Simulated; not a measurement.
## Simulated STM of Ru(0001)-(2x1)-Br, hcp site

What would an STM show on Ru(0001)-(2x1)-Br, hcp site at several biases?

Method: plane-wave DFT, PBE, built-in PAW, in the first sound run; inputs show where later runs differ.

## 1. The starting structure

The cell holds 9 atoms: 8 Ru and 1 Br. Its edges and angles: a = 5.400 Å, b = 2.700 Å, c = 25.635 Å, α = 90.0°, β = 90.0°, γ = 60.0°. Vacuum lies along c.

## 2. Relaxing the slab

The structure is relaxed first, because levels and dipoles at a surface follow the positions of the outer atoms.

File input.yaml:

```yaml
crystal:
  lattice:
    - [5.4, 0.0, 0.0]
    - [1.35, 2.3382685902, 0.0]
    - [0.0, 0.0, 25.6352504499]
  atoms:
    - { symbol: Ru, position: [0.33333333, 0.66666667, 0.3315746814] }
    - { symbol: Ru, position: [0.83333333, 0.66666667, 0.3315746814] }
    - { symbol: Ru, position: [0.0, 0.0, 0.4149910695] }
    - { symbol: Ru, position: [0.5, 0.0, 0.4149910695] }
    - { symbol: Ru, position: [0.33333333, 0.66666667, 0.4984074575] }
    - { symbol: Ru, position: [0.83333333, 0.66666667, 0.4984074575] }
    - { symbol: Ru, position: [0.0, 0.0, 0.5818238456] }
    - { symbol: Ru, position: [0.5, 0.0, 0.5818238456] }
    - { symbol: Br, position: [0.3333333333, 0.6666666667, 0.6684253186] }
kpoints:
  mp_grid: { grid: [6, 12, 1] }
hamiltonian:
  xc: pbe
scf:
  occupations: { method: fermi_dirac, width: 0.1 }
  convergence: { dr2_threshold: 1.0e-08 }
efield:
  axis: 3
  dipole_correction: true
  ramp_position: 0.97
  ramp_width: 0.06
relax:
  f_tol: 0.015
  max_steps: 90
  constraints: [{ sites: [0, 1, 2, 3] }]
output:
  write_potential: true
  write_density: true
  volumetric_format: npy
```

Started as:

```console
> dft run input.yaml --threads 4 --pin off --max-ram 6144MiB --backend cpu --events-out ev --progress --plain --runs-dir out
```

Numbers of over 12 decimals in the logs are rounded to 6 here.

The program printed:

```text
Engine: dft, aarch64-unknown-linux-gnu
Pseudopotentials: kind: paw
Pseudopotential: Ru, paw, valence charge 16, recommended cutoff 420 eV (normal), Ru.paw
Pseudopotential: Br, paw, valence charge 7, recommended cutoff 420 eV (normal), Br.paw
Functional definition: PBE
  parameter kappa = 0.804
  parameter beta = 0.066725
  exchange = pbe_x(kappa = kappa, mu = beta*pi^2/3)
  correlation = pbe_c(beta = beta)
Crystal: 9 atoms, lattice volume = 323.687 Å³
Basis set: ecut = 420 eV, 6327 PW (Γ), exchange–correlation on 80×40×360 points (8 copies of the dense FFT grid, shifted against one another)
Bands: 81, of which v1, the nominal top of the filled ones, is band 68 counted from 1 (67 counted from 0)
Symmetry: 2 space group operations
Space group: Pm (ITA 6), of the structure as read, at distance tolerance 6.9e-5 Å
k-points: 25 of 72 (time reversal used)
Non-local potential: Ru, projectors of the file, l = 0: 3, l = 1: 2, l = 2: 2, l = 3: 1
Non-local potential: Br, projectors of the file, l = 0: 2, l = 1: 2, l = 2: 2
PAW form: soft (Blöchl's): semilocal exchange-correlation on the pseudo side does not see the compensation charge
PAW one-centre angular grid: Ru, 590 points (default); XC on 64 Gauss nodes
PAW one-centre angular grid: Br, 110 points (default); XC on 64 Gauss nodes
Initial density: superposition of atomic densities (neutral atoms: chi_scale 0, normalization atom), corrected by the library's trained network
Initial wavefunctions: pseudopotential atomic-orbital guess
Functional: x = pbe(κ = 0.804, μ = 0.219515), c = pbe(β = 0.066725)
SCF iter   1: F=—  HF=-49809.594171 eV  |F-HF|=—  |Δ(HF+E_count)|=         —  Δρ=1.39e-2  dr2=5.86e0  ethr=1.77e-3  p=0.078 e·Å  D=4.37e-2 V/Å  ΔV_dip=-1.12 eV  dr2_dipole=1.46e0  V_vac-E_F(+/−)=3.71/4.83 eV  ⟨swp⟩=7.6  Hψ=8719  notcnv=0  defer=2
efield: sawtooth ramp at fractional position 0.9700 (set: `efield.ramp_position`, or a place that a band, a saddle search or an elastic batch's reference lends), width 0.0600; the density the first Hamiltonian is built on has a dipole p = 0.078 e·Å; the dipole correction subtracts the counter field D = 4.37e-2 V/Å, which shifts the + side's vacuum level by -1.12 eV against the − side's; the planar-averaged density in the ramp window peaks in size at 1.1e-5 e/Å³
preconditioner: auto → LDOS  [metal: Δε(μ)=0.015 eV  Ē_g=5.015 eV  σ=0.100 eV  W_gap=0.04  n_scr=54 (ndim 8)  ℏωp=17.4 eV  f_vac=0.551  D(μ)=8.45/eV (n_scr^D=42)  β→1.0]
SCF iter   2: F=—  HF=-49809.484141 eV  |F-HF|=—  |Δ(HF+E_count)|=   1.10e-1  Δρ=5.47e-3  dr2=2.94e-1  ethr=1.77e-3  p=0.044 e·Å  D=2.45e-2 V/Å  ΔV_dip=-0.63 eV  dr2_dipole=1.59e-2  V_vac-E_F(+/−)=4.31/4.94 eV  ⟨swp⟩=2.0  Hψ=2501  notcnv=0  defer=3
SCF iter   3: F=—  HF=-49809.474680 eV  |F-HF|=—  |Δ(HF+E_count)|=   9.46e-3  Δρ=1.02e-3  dr2=5.14e-3  ethr=2.18e-4  p=0.058 e·Å  D=3.26e-2 V/Å  ΔV_dip=-0.84 eV  dr2_dipole=6.65e-4  V_vac-E_F(+/−)=4.19/5.02 eV  ⟨swp⟩=1.9  Hψ=2721  notcnv=0  defer=3
SCF iter   4: F=—  HF=-49809.473908 eV  |F-HF|=—  |Δ(HF+E_count)|=   7.71e-4  Δρ=2.19e-4  dr2=4.18e-4  ethr=3.81e-6  p=0.056 e·Å  D=3.15e-2 V/Å  ΔV_dip=-0.81 eV  dr2_dipole=9.79e-6  V_vac-E_F(+/−)=4.21/5.01 eV  ⟨swp⟩=2.3  Hψ=3217  notcnv=0  defer=3
SCF iter   5: F=—  HF=-49809.473914 eV  |F-HF|=—  |Δ(HF+E_count)|=   6.14e-6  Δρ=6.52e-5  dr2=1.86e-5  ethr=3.10e-7  p=0.057 e·Å  D=3.18e-2 V/Å  ΔV_dip=-0.82 eV  dr2_dipole=5.98e-9  V_vac-E_F(+/−)=4.21/5.02 eV  ⟨swp⟩=2.9  Hψ=3842  notcnv=0  defer=3
SCF iter   6: F=—  HF=-49809.473896 eV  |F-HF|=—  |Δ(HF+E_count)|=   1.86e-5  Δρ=2.49e-5  dr2=3.91e-6  ethr=1.38e-8  p=0.057 e·Å  D=3.19e-2 V/Å  ΔV_dip=-0.82 eV  dr2_dipole=5.31e-8  V_vac-E_F(+/−)=4.21/5.03 eV  ⟨swp⟩=2.9  Hψ=4236  notcnv=0  defer=3
SCF iter   7: F=—  HF=-49809.473880 eV  |F-HF|=—  |Δ(HF+E_count)|=   1.58e-5  Δρ=7.11e-6  dr2=4.32e-7  ethr=2.89e-9  p=0.057 e·Å  D=3.19e-2 V/Å  ΔV_dip=-0.82 eV  dr2_dipole=1.74e-8  V_vac-E_F(+/−)=4.21/5.03 eV  ⟨swp⟩=2.6  Hψ=3514  notcnv=0  defer=3
SCF iter   8: F=—  HF=-49809.473880 eV  |F-HF|=—  |Δ(HF+E_count)|=   1.68e-7  Δρ=3.38e-6  dr2=5.51e-8  ethr=3.20e-10  p=0.057 e·Å  D=3.20e-2 V/Å  ΔV_dip=-0.82 eV  dr2_dipole=3.10e-13  V_vac-E_F(+/−)=4.21/5.03 eV  ⟨swp⟩=2.9  Hψ=3974  notcnv=0  defer=3
SCF iter   9: F=-49809.473880 eV  HF=-49809.473880 eV  |F-HF|=5.07e-8  |Δ(HF+E_count)|=   2.12e-8  Δρ=1.20e-6  dr2=4.72e-9  ethr=7.41e-12  p=0.057 e·Å  D=3.20e-2 V/Å  ΔV_dip=-0.82 eV  dr2_dipole=4.18e-10  V_vac-E_F(+/−)=4.21/5.03 eV  ⟨swp⟩=10.9  Hψ=15897  notcnv=0
SCF 1 converged in 9 iterations: F = -49809.473880 eV  dr2 = 4.72e-9
  greatest PAW one-centre occupation: 0.998 electrons in one spin orbital (limit 2), on the Ru atom at site 1 (counted from 0), in its partial waves of l = 0
relax step   1: F+E_penalty+E_count = -49809.47388028 eV  Δ(F+E_penalty+E_count) = +0.000e0 eV  max|allowed force component| = 6.903e-1 eV/Å  Δτ_max = 0.0000 Å  (9 SCF iters, accepted)
Initial density: handed on by an earlier stage of this run
Initial wavefunctions: those handed on with the density
iter 1 solved again at ethr=3.78e-4 eV; its pass at ethr=3.10e-3 eV (dr2=5.10e-1 eV) is discarded
SCF iter   1: F=—  HF=-49809.547811 eV  |F-HF|=—  |Δ(HF+E_count)|=         —  Δρ=6.46e-3  dr2=4.05e-1  ethr=3.78e-4  p=0.057 e·Å  D=3.20e-2 V/Å  ΔV_dip=-0.82 eV  dr2_dipole=9.63e-2  V_vac-E_F(+/−)=4.20/5.02 eV  ⟨swp⟩=1.4  Hψ=7715  notcnv=0  defer=3
efield: sawtooth ramp at fractional position 0.9700 (set: `efield.ramp_position`, or a place that a band, a saddle search or an elastic batch's reference lends), width 0.0600; the density the first Hamiltonian is built on has a dipole p = 0.057 e·Å; the dipole correction subtracts the counter field D = 3.20e-2 V/Å, which shifts the + side's vacuum level by -0.82 eV against the − side's; the planar-averaged density in the ramp window peaks in size at 9.7e-7 e/Å³
preconditioner: auto → LDOS  [metal: Δε(μ)=0.008 eV  Ē_g=5.066 eV  σ=0.100 eV  W_gap=0.02  n_scr=54 (ndim 8)  ℏωp=17.4 eV  f_vac=0.555  D(μ)=8.65/eV (n_scr^D=46)  β→1.0]
SCF iter   2: F=—  HF=-49809.538567 eV  |F-HF|=—  |Δ(HF+E_count)|=   9.24e-3  Δρ=2.96e-3  dr2=4.91e-2  ethr=3.00e-4  p=0.063 e·Å  D=3.52e-2 V/Å  ΔV_dip=-0.90 eV  dr2_dipole=1.96e-5  V_vac-E_F(+/−)=4.12/5.02 eV  ⟨swp⟩=2.8  Hψ=3150  notcnv=0  defer=3
SCF iter   3: F=—  HF=-49809.534897 eV  |F-HF|=—  |Δ(HF+E_count)|=   3.67e-3  Δρ=1.45e-3  dr2=1.44e-2  ethr=3.64e-5  p=0.061 e·Å  D=3.42e-2 V/Å  ΔV_dip=-0.88 eV  dr2_dipole=2.43e-4  V_vac-E_F(+/−)=4.14/5.02 eV  ⟨swp⟩=2.7  Hψ=3758  notcnv=0  defer=3
[...]
SCF iter   6: F=—  HF=-49809.549905 eV  |F-HF|=—  |Δ(HF+E_count)|=   5.46e-5  Δρ=1.15e-5  dr2=2.85e-7  ethr=2.50e-9  p=0.058 e·Å  D=3.26e-2 V/Å  ΔV_dip=-0.84 eV  dr2_dipole=2.48e-9  V_vac-E_F(+/−)=4.18/5.01 eV  ⟨swp⟩=2.8  Hψ=3889  notcnv=0  defer=3
SCF iter   7: F=—  HF=-49809.549907 eV  |F-HF|=—  |Δ(HF+E_count)|=   1.70e-6  Δρ=3.38e-6  dr2=5.85e-8  ethr=2.11e-10  p=0.058 e·Å  D=3.26e-2 V/Å  ΔV_dip=-0.84 eV  dr2_dipole=4.20e-9  V_vac-E_F(+/−)=4.18/5.01 eV  ⟨swp⟩=3.0  Hψ=4032  notcnv=0  defer=3
SCF iter   8: F=-49809.549907 eV  HF=-49809.549907 eV  |F-HF|=2.79e-8  |Δ(HF+E_count)|=   1.29e-7  Δρ=1.07e-6  dr2=3.60e-9  ethr=7.41e-12  p=0.058 e·Å  D=3.26e-2 V/Å  ΔV_dip=-0.84 eV  dr2_dipole=6.08e-12  V_vac-E_F(+/−)=4.18/5.01 eV  ⟨swp⟩=8.5  Hψ=16484  notcnv=0
SCF 3 converged in 8 iterations: F = -49809.549907 eV  dr2 = 3.60e-9
relax step   3: F+E_penalty+E_count = -49809.54990723 eV  Δ(F+E_penalty+E_count) = -1.827e-2 eV  max|allowed force component| = 1.171e-1 eV/Å  Δτ_max = 0.0738 Å  (8 SCF iters, accepted)
[...]
relax step   4: F+E_penalty+E_count = -49809.55451375 eV  Δ(F+E_penalty+E_count) = -4.607e-3 eV  max|allowed force component| = 7.857e-2 eV/Å  Δτ_max = 0.0733 Å  (7 SCF iters, accepted)
[...]
relax step   5: F+E_penalty+E_count = -49809.55635321 eV  Δ(F+E_penalty+E_count) = -1.839e-3 eV  max|allowed force component| = 3.222e-2 eV/Å  Δτ_max = 0.0665 Å  (7 SCF iters, accepted)
SCF iter   1: F=—  HF=-49809.556827 eV  |F-HF|=—  |Δ(HF+E_count)|=         —  Δρ=4.96e-4  dr2=1.36e-3  ethr=8.95e-6  p=0.052 e·Å  D=2.93e-2 V/Å  ΔV_dip=-0.75 eV  dr2_dipole=3.99e-4  V_vac-E_F(+/−)=4.26/5.01 eV  ⟨swp⟩=3.6  Hψ=4765  notcnv=0  defer=3
efield: sawtooth ramp at fractional position 0.9700 (set: `efield.ramp_position`, or a place that a band, a saddle search or an elastic batch's reference lends), width 0.0600; the density the first Hamiltonian is built on has a dipole p = 0.052 e·Å; the dipole correction subtracts the counter field D = 2.93e-2 V/Å, which shifts the + side's vacuum level by -0.75 eV against the − side's; the planar-averaged density in the ramp window peaks in size at 1.1e-6 e/Å³
preconditioner: auto → LDOS  [metal: Δε(μ)=0.019 eV  Ē_g=5.012 eV  σ=0.100 eV  W_gap=0.05  n_scr=54 (ndim 8)  ℏωp=17.4 eV  f_vac=0.551  D(μ)=8.86/eV (n_scr^D=48)  β→1.0]
SCF iter   2: F=—  HF=-49809.556768 eV  |F-HF|=—  |Δ(HF+E_count)|=   5.89e-5  Δρ=1.38e-4  dr2=6.80e-5  ethr=1.00e-6  p=0.051 e·Å  D=2.88e-2 V/Å  ΔV_dip=-0.74 eV  dr2_dipole=2.46e-6  V_vac-E_F(+/−)=4.27/5.00 eV  ⟨swp⟩=2.0  Hψ=3231  notcnv=0  defer=3
SCF iter   3: F=—  HF=-49809.556740 eV  |F-HF|=—  |Δ(HF+E_count)|=   2.86e-5  Δρ=7.24e-5  dr2=3.31e-5  ethr=5.03e-8  p=0.052 e·Å  D=2.89e-2 V/Å  ΔV_dip=-0.74 eV  dr2_dipole=6.51e-7  V_vac-E_F(+/−)=4.26/5.00 eV  ⟨swp⟩=3.0  Hψ=4115  notcnv=0  defer=3
SCF iter   4: F=—  HF=-49809.556723 eV  |F-HF|=—  |Δ(HF+E_count)|=   1.66e-5  Δρ=1.48e-5  dr2=7.64e-7  ethr=2.46e-8  p=0.052 e·Å  D=2.89e-2 V/Å  ΔV_dip=-0.74 eV  dr2_dipole=6.19e-8  V_vac-E_F(+/−)=4.26/5.00 eV  ⟨swp⟩=2.4  Hψ=3241  notcnv=0  defer=3
SCF iter   5: F=—  HF=-49809.556707 eV  |F-HF|=—  |Δ(HF+E_count)|=   1.62e-5  Δρ=3.81e-6  dr2=7.03e-8  ethr=5.66e-10  p=0.052 e·Å  D=2.89e-2 V/Å  ΔV_dip=-0.74 eV  dr2_dipole=5.32e-9  V_vac-E_F(+/−)=4.26/5.00 eV  ⟨swp⟩=3.1  Hψ=4231  notcnv=0  defer=3
SCF iter   6: F=-49809.556707 eV  HF=-49809.556707 eV  |F-HF|=3.79e-8  |Δ(HF+E_count)|=   2.09e-7  Δρ=1.50e-6  dr2=8.56e-9  ethr=7.41e-12  p=0.052 e·Å  D=2.89e-2 V/Å  ΔV_dip=-0.74 eV  dr2_dipole=2.02e-12  V_vac-E_F(+/−)=4.26/5.00 eV  ⟨swp⟩=11.1  Hψ=16365  notcnv=0
SCF 6 converged in 6 iterations: F = -49809.556707 eV  dr2 = 8.56e-9
relax step   6: F+E_penalty+E_count = -49809.55670723 eV  Δ(F+E_penalty+E_count) = -3.540e-4 eV  max|allowed force component| = 6.536e-3 eV/Å  Δτ_max = 0.0304 Å  (6 SCF iters, accepted)
NSCF: frozen V_eff on 25 k-points
the band table was solved once a step of the walk had ended and its energy, with any forces and stress, was formed, with the checks that follow a solve (9304 applications of the Hamiltonian). They found nothing against the state; the energy, forces and stress were not computed again (output.eigenvalues in the input reference)
WARN: The output density's exchange-correlation potential varies sharply where the density is thin. Do not read a vacuum level from v_tot or v_xc, or from such a field of the output density. On a cell that repeats whose density bears no net charge and no dipole along the vacuum's axis use v_es (v_loc + v_h of the components); under efield.dipole_correction with no amplitude use v_es + v_field, which holds any externa [...]
SCF converged after 6 iterations
Free energy (F): -49809.556707 eV
Harris-Foulkes:  -49809.556707 eV  (|F-HF|=3.79e-8)
Internal energy: -49809.264945 eV  (E = F + TS)
E sigma→0 (E₀):  -49809.410826 eV
Entropy (-TS):   -0.291762 eV (-32.418 meV/atom)
Fermi energy:    5.729187 eV
Dipole field:    D = 0.028854 V/Å  (p = 0.051613 e·Å, saw-weighted, corrected)
Work function:   Φ+ = 4.2646 eV   Φ− = 5.0042 eV
Levels:          The Fermi level and band energies are counted from a zero that moves with the ramp; work functions are not
--- Per-component energies (eV) ---
  E_band       = -2703.484024
  E_kinetic    = 4244.963728
  E_local      = -242705.735951  (includes V_loc(G=0)·N_el)
  E_nonlocal   = 2819.334919
  E_hartree    = 118366.928505
  E_xc         = -1784.505677
  E_vxc        = -2011.472615  (∫ρ·V_xc dr)
  E_paw        = -29934.418177  (= ΣΔE_a)
  E_vpaw       = -1787.672217  (= ΣTr[D̂ρ^β])
  E_aug_tail   = -0.001541  (compensation charges beyond the density's cutoff)
  E_efield     = 0.000745  (sawtooth field / dipole correction)
  E_vefield    = 3.246454  (∫n·V_field dr)
  E_ewald      = 99184.168504
  E_smearing   = -0.291762  (= −TS)
  E_closure    = -0.000000  (closes the sum)
  Σ components = -49809.556707   (vs F -49809.556707, Δ=0.00e0)
--- Forces (eV/Å), atoms counted from 1 ---
  atom   1  Ru    -0.01991154     0.01149593     0.45590807
  atom   2  Ru     0.03065080    -0.01769625     0.50158023
  atom   3  Ru    -0.02057109     0.01187673    -0.59631758
  atom   4  Ru     0.01458000    -0.00841777    -0.36244887
  atom   5  Ru    -0.00409395     0.00236364    -0.00000842
  atom   6  Ru    -0.00402525     0.00232398    -0.00299037
  atom   7  Ru    -0.00292543     0.00168900    -0.00448089
  atom   8  Ru     0.00653597    -0.00377354     0.00235856
  atom   9  Br    -0.00023990     0.00013851     0.00642067
  max |Σ_I F_I| component: 2.14e-5 eV/Å
--- Band table (eV; the first three rows and the last of 25) ---
  k-point 0: bands = [... 64 lower, 5.6615, 5.7434, 5.8029, 5.8283, 6.4001, 6.6216, 6.6388, 6.7035, ... 9 higher]
  k-point 1: bands = [... 64 lower, 5.2044, 5.4209, 5.5628, 5.7530, 5.8917, 6.1401, 6.2482, 6.6360, ... 9 higher]
  k-point 2: bands = [... 64 lower, 4.5054, 4.7384, 4.9111, 5.0607, 5.4572, 5.6677, 6.0047, 6.1131, ... 9 higher]
  k-point 24: bands = [... 64 lower, 5.0601, 5.0803, 5.7301, 5.8416, 6.0412, 6.3393, 6.6122, 6.8615, ... 9 higher]
--- Relaxed structure (6 steps of the walk, 6 accepted, 0 SCFs on fresh bases) ---
  F+E_penalty+E_count = -49809.55670723 eV   max|allowed force component| = 6.536e-3 eV/Å
  atoms:
    - { symbol: Ru, position: [0.33333333, 0.66666667, 0.3315746814] }
    - { symbol: Ru, position: [0.833333, 0.666667, 0.3315746814] }
    - { symbol: Ru, position: [0.0, 0.0, 0.414991] }
    - { symbol: Ru, position: [0.5, 0.0, 0.414991] }
    - { symbol: Ru, position: [0.334482, 0.665518, 0.498967] }
    - { symbol: Ru, position: [0.832691, 0.667309, 0.499396] }
    - { symbol: Ru, position: [0.00492184, -0.00492184, 0.579925] }
    - { symbol: Ru, position: [0.500330, -0.000329898, 0.580435] }
    - { symbol: Br, position: [0.252138, 0.747862, 0.669039] }
```

It took 1.8 min on 4 threads of Arm Neoverse V1, shared host; peak memory 1.1 GiB; 6.9 min of CPU time.

This run has no spin polarisation although its electron count is odd.

The steps of the relaxation:

| step | energy less that of the first step (eV) | largest force component (eV/Å) |
| --- | --- | --- |
| 1 | 0.0000 | 0.6903 |
| 2 | -0.0578 | 0.5501 |
| 3 | -0.0760 | 0.1171 |
| 4 | -0.0806 | 0.0786 |
| 5 | -0.0825 | 0.0322 |
| 6 | -0.0828 | 0.0065 |

Forces are held to the 2 operations that the run works with; a distortion that breaks them can't arise in this run.

The atoms that moved most (Å):

| atom | dx | dy | dz | length |
| --- | --- | --- | --- | --- |
| Br9 | -0.329 | 0.190 | 0.016 | 0.380 |
| Ru7 | 0.020 | -0.012 | -0.049 | 0.054 |
| Ru8 | 0.001 | -0.001 | -0.036 | 0.036 |
| Ru6 | -0.003 | 0.002 | 0.025 | 0.026 |
| Ru5 | 0.005 | -0.003 | 0.014 | 0.015 |

This step gave:

- energy at zero smearing: -49809.4108 eV
- work function, upper face: 4.265 eV
- work function, lower face: 5.004 eV
- dipole along the normal: 0.05161 e·Å
- step between the vacuum levels: -0.7397 eV

The relaxation took 6 steps and lowered the energy by 0.083 eV; the largest force on the free atoms ends at 0.0065 eV/Å.

The work function of the upper face is 4.26 eV.

(Continued in part 2 of 3.)

[Logs are printed without paths, hosts, clocks, repeated set-up lines and the standing remarks that a program may print on its own settings, such as how far it seeks lower states.]

[Hosts, paths, dates, database ids (printed as entryN), source tags and the programs' standing remarks are cut or masked in the printed files.]
